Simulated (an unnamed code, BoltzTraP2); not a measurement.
# LiCuI2 (invented, CuAu-ordered zincblende type): band edges, effective masses and transport

Wanted: the gap, valleys, effective masses and constant-relaxation-time transport of LiCuI2 (invented, CuAu-ordered zincblende type).

Method: DFT PBEsol, scalar-relativistic, plane waves, PAW, in the unnamed code.

**1. Set-up**

It takes space group P-4m2 (No. 115, tetragonal). The conventional cell has a = 4.509 Å, b = 4.509 Å, c = 6.377 Å, α = 90.00°, β = 90.00°, γ = 90.00°. Nearest to Li lie 4 I at 2.76 Å. Cu has 4 I at 2.76 Å nearest. Nearest to I lie 2 Cu at 2.76 Å and 2 Li at 2.76 Å. Farther neighbours and most contacts between anions are not listed.

Structure file:

```cif
data_structure
_symmetry_space_group_name_H-M 'P-4m2'
_symmetry_Int_Tables_number 115
_cell_length_a 4.5090
_cell_length_b 4.5090
_cell_length_c 6.3767
_cell_angle_alpha 90.000
_cell_angle_beta 90.000
_cell_angle_gamma 90.000
_cell_volume 129.65
loop_
_atom_site_label
_atom_site_type_symbol
_atom_site_symmetry_multiplicity
_atom_site_Wyckoff_symbol
_atom_site_fract_x
_atom_site_fract_y
_atom_site_fract_z
_atom_site_occupancy
Li1 Li 1 a 0.00000 0.00000 0.00000 1
Cu1 Cu 1 c 0.50000 0.50000 0.50000 1
I1 I 2 g 0.00000 0.50000 0.25000 1
```

**2. A first look on a coarse mesh**

A coarse mesh with broad smearing shows cheaply whether there is a gap and how far the cell is from rest. The later settings follow from it.

The input, input.yaml:

```yaml
crystal:
  lattice:
    - [4.50902, 0.0, 0.0]
    - [0.0, 4.50902, 0.0]
    - [0.0, 0.0, 6.37672]
  atoms:
    - { symbol: Li, position: [0.0, 0.0, 0.0] }
    - { symbol: Cu, position: [0.5, 0.5, 0.5] }
    - { symbol: I, position: [0.0, 0.5, 0.25] }
    - { symbol: I, position: [0.5, 0.0, 0.75] }
kpoints:
  mp_grid: { grid: [4, 4, 4] }
hamiltonian:
  xc: pbesol
scf:
  occupations: { method: gaussian, width: 0.1 }
output:
  forces: true
  stress: true
  eigenvalues: true
```

The run is started by

```console
dft run input.yaml --threads 2 --pin off --max-ram 5120MiB --backend cpu --events-out ev --progress --plain --runs-dir out
```

Numbers of over 12 decimals in the logs are rounded to 6 here.

What it wrote:

```text
Engine: dft, x86_64-unknown-linux-gnu
Pseudopotentials: kind: paw
Pseudopotential: Li, paw, valence charge 3, recommended cutoff 420 eV (normal), Li.paw
Pseudopotential: Cu, paw, valence charge 19, recommended cutoff 420 eV (normal), Cu.paw
Pseudopotential: I, paw, valence charge 17, recommended cutoff 420 eV (normal), I.paw
Functional definition: PBEsol
  exchange = pbesol_x
  correlation = pbesol_c
Crystal: 4 atoms, lattice volume = 129.647 Å³
Basis set: ecut = 420 eV, 2509 PW (Γ), exchange–correlation on 64×64×90 points (8 copies of the dense FFT grid, shifted against one another)
Bands: 34, of which v1, the nominal top of the filled ones, is band 28 counted from 1 (27 counted from 0)
Symmetry: 8 space group operations
Space group: P-4m2 (ITA 115), of the structure as read, at distance tolerance 5.1e-5 Å
k-points: 18 of 64 (time reversal used)
Non-local potential: Li, projectors of the file, l = 0: 3, l = 1: 2, l = 2: 1
Non-local potential: Cu, projectors of the file, l = 0: 3, l = 1: 2, l = 2: 3, l = 3: 1
Non-local potential: I, projectors of the file, l = 0: 2, l = 1: 2, l = 2: 2, l = 3: 2
PAW form: soft (Blöchl's): semilocal exchange-correlation on the pseudo side does not see the compensation charge
PAW frozen core: Cu, regenerated for the run's functional, and the local potential with it (the file was generated under x = pbe(κ = 0.804, μ = 0.219515), c = pbe(β = 0.066725))
PAW frozen core: I, regenerated for the run's functional, and the local potential with it (the file was generated under x = pbe(κ = 0.804, μ = 0.219515), c = pbe(β = 0.066725))
PAW one-centre angular grid: Li, 110 points (default); XC on 64 Gauss nodes
PAW one-centre angular grid: Cu, 590 points (default); XC on 64 Gauss nodes
PAW one-centre angular grid: I, 590 points (default); XC on 64 Gauss nodes
Initial density: superposition of atomic densities (neutral atoms: chi_scale 0, normalization atom), corrected by the library's trained network
Initial wavefunctions: pseudopotential atomic-orbital guess
Functional: x = pbesol(κ = 0.804, μ = 0.123457), c = pbesol(β = 0.046)
SCF iter   1: F=—  HF=-21658.672454 eV  |F-HF|=—  |Δ(HF+E_count)|=         —  Δρ=5.26e-3  dr2=2.12e-2  ethr=1.77e-3  ⟨swp⟩=6.9  Hψ=2698  notcnv=0
preconditioner: auto → Resta (q_TF=auto, 2.372 Å⁻¹)  ε∞=4.8  [insulator: Δε(μ)=1.636 eV  Ē_g=8.497 eV  σ=0.100 eV  W_gap=1.00  n_scr=28 (ndim 8)  ℏωp=16.6 eV  f_vac=0.194  D(μ)=0.00/eV (n_scr^D=0)  ε∞_Penn≈4.8]
SCF iter   2: F=—  HF=-21658.670525 eV  |F-HF|=—  |Δ(HF+E_count)|=   1.93e-3  Δρ=3.65e-3  dr2=1.28e-2  ethr=3.79e-5  ⟨swp⟩=2.0  Hψ=1323  notcnv=0  defer=8
SCF iter   3: F=—  HF=-21658.666963 eV  |F-HF|=—  |Δ(HF+E_count)|=   3.56e-3  Δρ=1.26e-3  dr2=1.99e-3  ethr=2.28e-5  ⟨swp⟩=2.0  Hψ=1074  notcnv=0  defer=5
automatic band count: iteration 3 solves 33 bands in place of 34: the levels show a gap, and the empty bands left out lie too high to hold charge; the band table lists the bands solved (type scf.n_extra_bands for more)
SCF iter   4: F=—  HF=-21658.666697 eV  |F-HF|=—  |Δ(HF+E_count)|=   2.66e-4  Δρ=2.30e-4  dr2=1.18e-4  ethr=3.55e-6  ⟨swp⟩=2.0  Hψ=1016  notcnv=0  defer=5
SCF iter   5: F=—  HF=-21658.666768 eV  |F-HF|=—  |Δ(HF+E_count)|=   7.13e-5  Δρ=9.15e-5  dr2=2.57e-5  ethr=2.10e-7  ⟨swp⟩=2.2  Hψ=772  notcnv=0  defer=5
SCF iter   6: F=—  HF=-21658.666805 eV  |F-HF|=—  |Δ(HF+E_count)|=   3.71e-5  Δρ=4.41e-5  dr2=2.22e-6  ethr=4.58e-8  ⟨swp⟩=2.0  Hψ=818  notcnv=0  defer=5
SCF iter   7: F=—  HF=-21658.666808 eV  |F-HF|=—  |Δ(HF+E_count)|=   2.70e-6  Δρ=1.35e-5  dr2=2.50e-7  ethr=3.96e-9  ⟨swp⟩=3.0  Hψ=1088  notcnv=0  defer=5
SCF iter   8: F=-21658.666808 eV  HF=-21658.666808 eV  |F-HF|=4.91e-9  |Δ(HF+E_count)|=   4.50e-7  Δρ=5.85e-6  dr2=3.84e-8  ethr=1.79e-10  ⟨swp⟩=9.2  Hψ=2730  notcnv=0
SCF 1 converged in 8 iterations: F = -21658.666808 eV  dr2 = 3.84e-8
  greatest PAW one-centre occupation: 1.000 electrons in one spin orbital (limit 2), on the Cu atom at site 1 (counted from 0), in its partial waves of l = 0
SCF converged after 8 iterations
Free energy (F): -21658.666808 eV
Harris-Foulkes:  -21658.666808 eV  (|F-HF|=4.91e-9)
Internal energy: -21658.666808 eV  (E = F + TS)
E sigma→0 (E₀):  -21658.666808 eV
Fermi energy:    5.353919 eV
--- Per-component energies (eV) ---
  E_band       = -1450.798242
  E_kinetic    = 698.542533
  E_local      = -11006.596081  (includes V_loc(G=0)·N_el)
  E_nonlocal   = 199.876871
  E_hartree    = 5182.319355
  E_xc         = -349.090129
  E_vxc        = -379.610622  (∫ρ·V_xc dr)
  E_paw        = -11136.735724  (= ΣΔE_a)
  E_vpaw       = -1327.665839  (= ΣTr[D̂ρ^β])
  E_aug_tail   = 0.000308  (compensation charges beyond the density's cutoff)
  E_ewald      = -5248.014427
  E_core_change = 1.030486  (= ΣΔE_core)
  E_smearing   = -0.000000  (= −TS)
  E_closure    = 0.000000  (closes the sum)
  Σ components = -21658.666808   (vs F -21658.666808, Δ=0.00e0)
--- Forces (eV/Å), atoms counted from 1 ---
  atom   1  Li    -0.00000000     0.00000000     0.00000000
  atom   2  Cu    -0.00000000     0.00000000     0.00000000
  atom   3  I      0.00000000     0.00000000     0.66176971
  atom   4  I      0.00000000     0.00000000    -0.66176971
  max |Σ_I F_I| component: 1.56e-17 eV/Å
--- Stress (GPa, compression-positive) ---
       -3.022656       0.000000      -0.000000
        0.000000      -3.022656       0.000000
       -0.000000       0.000000      -3.221463
  P = ⅓ Tr σ = -3.0889 GPa (-30.889 kbar)
--- Band table (eV; the first three rows and the last of 18) ---
  k-point 0: bands = [... 24 lower, 3.6165, 4.3951, 4.4979, 4.4979, 6.2059, 7.6677, 8.7365, 9.8874, ... 1 higher]
  k-point 1: bands = [... 24 lower, 3.6144, 4.2206, 4.4037, 4.4037, 6.8651, 7.9028, 8.7561, 9.6961, ... 1 higher]
  k-point 2: bands = [... 24 lower, 3.6146, 4.1297, 4.3112, 4.3112, 7.6306, 8.2269, 8.4931, 9.7717, ... 1 higher]
  k-point 17: bands = [... 24 lower, 3.6482, 3.6482, 3.7384, 3.8553, 8.8324, 9.2738, 9.2738, 10.6402, ... 1 higher]
```

It took 1.9 s on 2 threads of Intel Xeon Platinum 8559C (Emerald Rapids), shared host; peak memory 0.45 GiB; 3.7 s of CPU time.

The column dr2 measures how far the density is from self-consistency, as an energy; F and HF (Harris–Foulkes) agree once it is small.

A gap read on the k-mesh alone can miss the band edges.

This step gave:

* free energy: -21658.6668 eV
* pressure: -3.089 GPa
* energy per atom: -5414.6667 eV
* volume per atom: 32.41 Å³
* VBM k: 0, 0, 0
* CBM k: 0, 0, 0
* gap on the ground-state mesh: 1.708 eV
* direct gap on the ground-state mesh: 1.708 eV

Force by atom:

| atom | x (eV/Å) | y (eV/Å) | z (eV/Å) | size |
| --- | --- | --- | --- | --- |
| Li1 | 0.000 | 0.000 | 0.000 | 0.000 |
| Cu2 | 0.000 | 0.000 | 0.000 | 0.000 |
| I3 | 0.000 | 0.000 | 0.662 | 0.662 |
| I4 | 0.000 | 0.000 | -0.662 | 0.662 |

The cell starts stretched (-3.1 GPa), and the mesh shows a gap of 1.71 eV.

**3. Rough relaxation**

The start is far from rest, so a rough relaxation on the coarse mesh comes first.

Changes to input.yaml since step 2:

```diff
@@ -20 +20,6 @@
   eigenvalues: true
+relax:
+  adjacent_minimum: "off"
+  f_tol: 0.05
+  max_steps: 80
+  cell: { stress_tol: 0.5 }
```

What it wrote:

```text
[...]
Crystal: 4 atoms, lattice volume = 129.647 Å³
Basis set: ecut = 420 eV, 2509 PW (Γ), exchange–correlation on 64×64×90 points (8 copies of the dense FFT grid, shifted against one another)
Bands: 34, of which v1, the nominal top of the filled ones, is band 28 counted from 1 (27 counted from 0)
Symmetry: 8 space group operations
[...]
k-points: 18 of 64 (time reversal used)
[...]
SCF iter   1: F=—  HF=-21658.672454 eV  |F-HF|=—  |Δ(HF+E_count)|=         —  Δρ=5.26e-3  dr2=2.12e-2  ethr=1.77e-3  ⟨swp⟩=6.9  Hψ=2698  notcnv=0
[...]
SCF iter   8: F=-21658.666808 eV  HF=-21658.666808 eV  |F-HF|=4.95e-9  |Δ(HF+E_count)|=   4.52e-7  Δρ=5.79e-6  dr2=3.75e-8  ethr=1.79e-10  ⟨swp⟩=10.5  Hψ=2989  notcnv=0
SCF 1 converged in 8 iterations: F = -21658.666808 eV  dr2 = 3.75e-8
[...]
relax step   1: F+E_penalty+E_count = -21658.66680822 eV  Δ(F+E_penalty+E_count) = +0.000e0 eV  max|allowed force component| = 6.618e-1 eV/Å  Δτ_max = 0.0000 Å  P = -3.089 GPa  Ω = 129.647 Å³  (8 SCF iters, dr2 threshold 1.00e-7 eV, accepted)
Crystal: 4 atoms, lattice volume = 118.906 Å³
Basis set: ecut = 420 eV, 2373 PW (Γ), exchange–correlation on 64×64×90 points (8 copies of the dense FFT grid, shifted against one another)
[...]
iter 1 solved again at ethr=1.31e-4 eV; its pass at ethr=3.10e-3 eV (dr2=7.36e-2 eV) is discarded
[...]
SCF iter   8: F=-21658.883270 eV  HF=-21658.883270 eV  |F-HF|=1.32e-8  |Δ(HF+E_count)|=   4.90e-7  Δρ=5.37e-6  dr2=3.56e-8  ethr=7.14e-10  ⟨swp⟩=10.2  Hψ=2911  notcnv=0
SCF 2 converged in 8 iterations: F = -21658.883270 eV  dr2 = 3.56e-8
relax step   2: F+E_penalty+E_count = -21658.88327035 eV  Δ(F+E_penalty+E_count) = -2.165e-1 eV  max|allowed force component| = 3.497e-1 eV/Å  Δτ_max = 0.1951 Å  P = -0.318 GPa  Ω = 118.906 Å³  energy of the carried Pulay correction = +1.854e-3 eV  (8 SCF iters, dr2 threshold 4.00e-7 eV, accepted)
Crystal: 4 atoms, lattice volume = 114.985 Å³
Basis set: ecut = 420 eV, 2245 PW (Γ), exchange–correlation on 64×64×90 points (8 copies of the dense FFT grid, shifted against one another)
[...]
SCF iter   7: F=-21658.917988 eV  HF=-21658.917988 eV  |F-HF|=9.28e-8  |Δ(HF+E_count)|=   1.09e-6  Δρ=6.25e-6  dr2=8.76e-8  ethr=7.14e-10  ⟨swp⟩=8.2  Hψ=3159  notcnv=0
SCF 3 converged in 7 iterations: F = -21658.917988 eV  dr2 = 8.76e-8
relax step   3: F+E_penalty+E_count = -21658.91798827 eV  Δ(F+E_penalty+E_count) = -3.472e-2 eV  max|allowed force component| = 3.891e-2 eV/Å  Δτ_max = 0.0925 Å  P = -0.122 GPa  Ω = 114.985 Å³  energy of the carried Pulay correction = +2.571e-3 eV  (7 SCF iters, dr2 threshold 4.00e-7 eV, accepted)
Basis set: ecut = 420 eV, 2245 PW (Γ), exchange–correlation on 60×60×90 points (8 copies of the dense FFT grid, shifted against one another)
[...]
SCF iter   6: F=-21658.915106 eV  HF=-21658.915106 eV  |F-HF|=8.99e-10  |Δ(HF+E_count)|=   1.08e-8  Δρ=6.96e-7  dr2=8.16e-10  ethr=7.14e-12  ⟨swp⟩=6.8  Hψ=2617  notcnv=0
SCF 4 converged in 6 iterations: F = -21658.915106 eV  dr2 = 8.16e-10
relax step   4: F+E_penalty+E_count = -21658.91510557 eV  Δ(F+E_penalty+E_count) = +2.883e-3 eV  max|allowed force component| = 3.897e-2 eV/Å  Δτ_max = 0.0000 Å  P = -0.121 GPa  Ω = 114.985 Å³  stress off target by 1.78e-1 GPa  SCF on the basis re-selected at this cell (its energy is not comparable with the rows above)  (6 SCF iters)
basis re-selected at this cell: Δ(F+E_penalty+E_count) = +2.883e-3 eV, ΔP = +0.001 GPa vs the last step (what re-selecting the basis moved, of the pressure what is left beyond the Pulay correction that the steps carried, after the strain that the cell walked since its last selection, with what the two solves' SCF thresholds leave and, on support functions, any second-order correction that the steps lacked; it is no measure of the basis error at this ecutwfc). The dense FFT grid was sized anew with the basis: this SCF ran on 30×30×45 points, the steps before it on 32×32×45, so part of this shift can come from that change (see relax.cell in the input reference). [rest of the remark cut]
SCF converged after 6 iterations
Free energy (F): -21658.915106 eV
[...]
Internal energy: -21658.915106 eV  (E = F + TS)
E sigma→0 (E₀):  -21658.915106 eV
Fermi energy:    6.857142 eV
[...]
--- Forces (eV/Å), atoms counted from 1 ---
  atom   1  Li     0.00000000     0.00000000     0.00000000
  atom   2  Cu     0.00000000     0.00000000     0.00000000
  atom   3  I     -0.00000000     0.00000000     0.03897371
  atom   4  I     -0.00000000     0.00000000    -0.03897371
  max |Σ_I F_I| component: 1.28e-16 eV/Å
--- Stress (GPa, compression-positive) ---
       -0.177750       0.000000       0.000000
        0.000000      -0.177750       0.000000
        0.000000       0.000000      -0.008104
  P = ⅓ Tr σ = -0.1212 GPa (-1.212 kbar)
--- Band table (eV; the first three rows and the last of 18) ---
  k-point 0: bands = [... 24 lower, 4.5422, 5.7987, 5.8228, 5.8228, 7.8881, 8.7536, 9.9263, 11.2076, ... 2 higher]
  k-point 1: bands = [... 24 lower, 4.5446, 5.5042, 5.6852, 5.6852, 8.6134, 9.0541, 9.9636, 11.0912, ... 2 higher]
  k-point 2: bands = [... 24 lower, 4.5443, 5.3308, 5.5505, 5.5505, 9.3710, 9.5678, 9.6985, 11.2548, ... 2 higher]
  k-point 17: bands = [... 24 lower, 4.4841, 4.4841, 4.6686, 4.8676, 10.6309, 10.6309, 11.0893, 12.2136, ... 2 higher]
--- Relaxed structure (3 steps of the walk, 3 accepted, 1 SCFs on fresh bases) ---
  F+E_penalty+E_count = -21658.91510557 eV   max|allowed force component| = 3.897e-2 eV/Å   (the final SCF, on the basis selected at the relaxed cell)
  cell:  # Å, volume = 114.9853 Å³
    - [4.335216, 0.0, 0]
    - [0.0, 4.335216, 0.0]
    - [0, 0.0, 6.118159]
  atoms:
    - { symbol: Li, position: [0, 0.0, 0] }
    - { symbol: Cu, position: [0.5, 0.5, 0.5] }
    - { symbol: I, position: [0, 0.5, 0.266077] }
    - { symbol: I, position: [0.5, 0.0, 0.733923] }
```

Run time: 9.2 s. Hardware: 2 threads; peak memory 0.48 GiB; 18 s of CPU time.

Step by step:

| step | energy less that of the first step (eV) | largest force component (eV/Å) | pressure (GPa) | volume (Å³) |
| --- | --- | --- | --- | --- |
| 1 | 0.0000 | 0.6618 | -3.09 | 129.65 |
| 2 | -0.2165 | 0.3497 | -0.32 | 118.91 |
| 3 | -0.2512 | 0.0389 | -0.12 | 114.99 |
| 4* | -0.2483 | 0.0390 | -0.12 | 114.99 |

Relaxation steps marked * repeat the geometry before them on a plane-wave basis chosen anew for their cell, so energy and pressure can jump there.

Forces are held to the 8 operations that the run works with; a distortion that breaks them can't arise in this run.

| conventional cell, symmetrised | before | after | change |
| --- | --- | --- | --- |
| a (Å) | 4.509 | 4.335 | -3.9 % |
| b (Å) | 4.509 | 4.335 | -3.9 % |
| c (Å) | 6.377 | 6.118 | -4.1 % |
| volume (Å³/atom) | 32.41 | 28.75 | -11.3 % |

The atoms that moved most (Å, as changes of fractional coordinates times the final cell):

| atom | dx | dy | dz | length |
| --- | --- | --- | --- | --- |
| I3 | 0.000 | 0.000 | 0.098 | 0.098 |
| I4 | 0.000 | 0.000 | -0.098 | 0.098 |

The relaxed structure:

```xyz
4
Lattice="4.3352 0.0000 0.0000 0.0000 4.3352 0.0000 0.0000 0.0000 6.1182" Properties=species:S:1:pos:R:3 pbc="T T T"
Li    0.0000    0.0000    0.0000
Cu    2.1676    2.1676    3.0591
I     0.0000    2.1676    1.6279
I     2.1676    0.0000    4.4903
```

Numbers from this step:

- free energy: -21658.9151 eV
- pressure: -0.1212 GPa
- energy per atom: -5414.7288 eV
- volume per atom: 28.75 Å³
- gap on the ground-state mesh: 2.065 eV
- direct gap on the ground-state mesh: 2.065 eV

The relaxation ends with a largest force component of 0.039 eV/Å and a pressure of -0.12 GPa.

[end of part 1 of 3]

[Launcher and loader lines and one remark on files are left out of these logs.]

[Logs are printed without paths, hosts, clocks, repeated set-up lines and the standing remarks that a program may print on its own settings, such as how far it seeks lower states.]

[Hosts, paths, dates, database ids (printed as entryN), source tags and the programs' standing remarks are cut or masked in the printed files.]
